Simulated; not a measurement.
## TePtSe monolayer, Janus: optical mode 3 E against strain, fitted and tested on a withheld row

System: TePtSe monolayer, Janus, 1 Pt, 1 Se and 1 Te in the cell. From the study “TePtSe monolayer, Janus under biaxial strain in the plane of the sheet”.

Method: DFT PBEsol, scalar-relativistic, plane waves, PAW; PAW set soft_1. Settings shared by all rows: cutoff 420 eV. These are harmonic frequencies at zero temperature: anharmonic shifts, linewidths and thermal expansion are left out. Spin-orbit coupling is left out, which can matter for the heavy elements here. The starting cell was built on a prototype and not taken from a measurement. The PAW files were made for PBE; the program adapts parts of them to the functional of the run, but their partial waves stay those of PBE, an approximation that was not tested in this session. Only the zone centre was solved, so an instability at another wavevector cannot show here. In a sheet the LO-TO splitting vanishes at the zone centre, so no such term is missing here.

Optical modes are counted from below at rest and tracked from member to member by their patterns, and modes that stay within 0.3 cm⁻¹ of each other stand once; labels, where given, are those at rest; the cell is clamped and the atoms are relaxed.

Computed values, one withheld:

| strain (%) | optical mode 3 E (cm⁻¹) |
| --- | --- |
| -3 | 210.81 |
| -2 | 207.25 |
| -1 | 203.14 |
| 0 | 198.49 |
| 1 | 193.35 |
| 2 | 187.76 |
| 3 | 181.75 |
| 4 | 175.36 |
| 5 | ? |

Choose a law, fit it, and give the withheld optical mode 3 E (strain = 5 %).

**Law.** A mode that keeps its pattern shifts smoothly with strain, linearly at first; a cubic holds the slope and its change. In symbols, ω = c0 + c1 x + c2 x² + c3 x³, x in %, with optical mode 3 E in cm⁻¹.

**Fit.** Least squares on 8 rows gives c0 = 198.489, c1 = -4.8983, c2 = -0.24557 and c3 = 0.0061364.

| strain (%) | computed | fit | computed − fit |
| --- | --- | --- | --- |
| -3 | 210.81 | 210.808 | 0.002 |
| -2 | 207.25 | 207.254 | -0.004 |
| -1 | 203.14 | 203.136 | 0.004 |
| 0 | 198.49 | 198.489 | 0.001 |
| 1 | 193.35 | 193.351 | -0.001 |
| 2 | 187.76 | 187.759 | 0.001 |
| 3 | 181.75 | 181.750 | 0.000 |
| 4 | 175.36 | 175.359 | 0.001 |

At zero strain the mode shifts by -4.9 cm⁻¹, or -2.47 %, for each percent of strain.

**Prediction.** At strain = 5 % the law predicts 168.625 cm⁻¹. The computed value is 168.66 cm⁻¹, 0.035 above the prediction (under 0.1 % of it). The row lies beyond the fitted rows, so this is an extrapolation. The miss is 15 times the rms residual of the fit, 0.002.

Measured cost of this study's runs, whether or not they are used above (PBEsol, TePtSe, 3 atoms, cutoff 420 eV), all on 4 threads of Arm Neoverse V1, shared host:

| run | k-mesh | runs | wall time |
| --- | --- | --- | --- |
| cell relaxation | 6×6×1 | 1 | 19 s |
| cell relaxation | 9×9×1 | 2 | 25 to 28 s each |
| DFPT phonons | 9×9×1 | 9 | 80 to 99 s each |
| relaxation of atoms | 9×9×1 | 8 | 24 to 27 s each |

[Hosts, paths, dates, database ids (printed as entryN), source tags and the programs' standing remarks are cut or masked in the printed files.]
